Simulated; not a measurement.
Records of electronic-structure calculations.

**Photoemission of C(111) with NH2 on 25 % of the top atoms and H on the rest**

The cell holds 34 atoms: 9 H, 1 N and 24 C. Cell: a = 5.044 Å, b = 5.044 Å, c = 21.664 Å, α = 90.0°, β = 90.0°, γ = 60.0°. It derives from C. How the cell was made: terminated face; group: NH2; share of top atoms: 0.25; rest: H; oxygen in back bonds: 0; lower face: H.; then relaxed. Regions: ad, 6 atoms (1 N and 5 H); L1, 4 atoms (4 C); L2, 4 atoms (4 C); L3, 4 atoms (4 C); mid, 4 atoms (4 C); rest, 12 atoms (8 C and 4 H). Vacuum lies along c.

```yaml
method: DFT, PBE, plane-wave PAW, default files, scalar-relativistic
program: unnamed code
settings_of_one_run: cutoff 420 eV, 6×6×1 k-mesh, Fermi-Dirac occupations, smearing width 0.02 eV, photon energies (21.2, 40.8, 150, 1486.7, 8047.8) eV, gaussian fwhm 0.45 eV, lorentzian fwhm at zero 0.1 eV, lorentzian slope 0.03 eV per eV, sample temperature 77 K, light unpolarised, analyser angle 45 deg from the beam (unpolarised) or the polarisation (linear), emission gaussian fwhm 0.3 eV, emission angle 75 deg from the normal, DOS method Gaussian, spectral half width 0.05 eV, supercell matrix ([2, 0, 0], [0, 2, 0], [0, 0, 1]), paw, dipole on, PAW set soft 2
cost: 3 runs, 7.7 min in all on 4 threads of Arm Neoverse V2, shared host (the runs of this entry)
notes: The program’s warnings: xc potential rough in thin density. These regions are too coarse for a count of the upper face’s surface states. The affinity uses the Kohn–Sham gap, which is too small, so the true affinity is lower and the true ionisation potential usually higher.
ionisation_potential: 3.75 eV (upper face; lower face 3.68 eV)
electron_affinity_kohn_sham: 1.05 eV (slab's lowest empty level against the upper vacuum)
c_core_shifts_among_the_listed_atoms_from_the_last_listed_one: -0.51 to +0.51 eV
```

The valence top of C(111) with NH2 on 25 % of the top atoms and H on the rest lies 3.75 eV (upper face; lower face 3.68 eV) below the vacuum and the lowest empty level 1.05 eV below the vacuum of the upper face. That empty level sits on the upper face (82 % of its weight), so it is a surface level and no edge of the bulk's conduction band.

[Logs are printed without paths, hosts, clocks, repeated set-up lines and the standing remarks that a program may print on its own settings, such as how far it seeks lower states.]

[Hosts, paths, dates, database ids (printed as entryN), source tags and the programs' standing remarks are cut or masked in the printed files.]

[Maps of the electrostatic potential energy from the program leave out the sawtooth potential of an applied field or a dipole correction, so their vacuum need not be flat; work functions include it.]
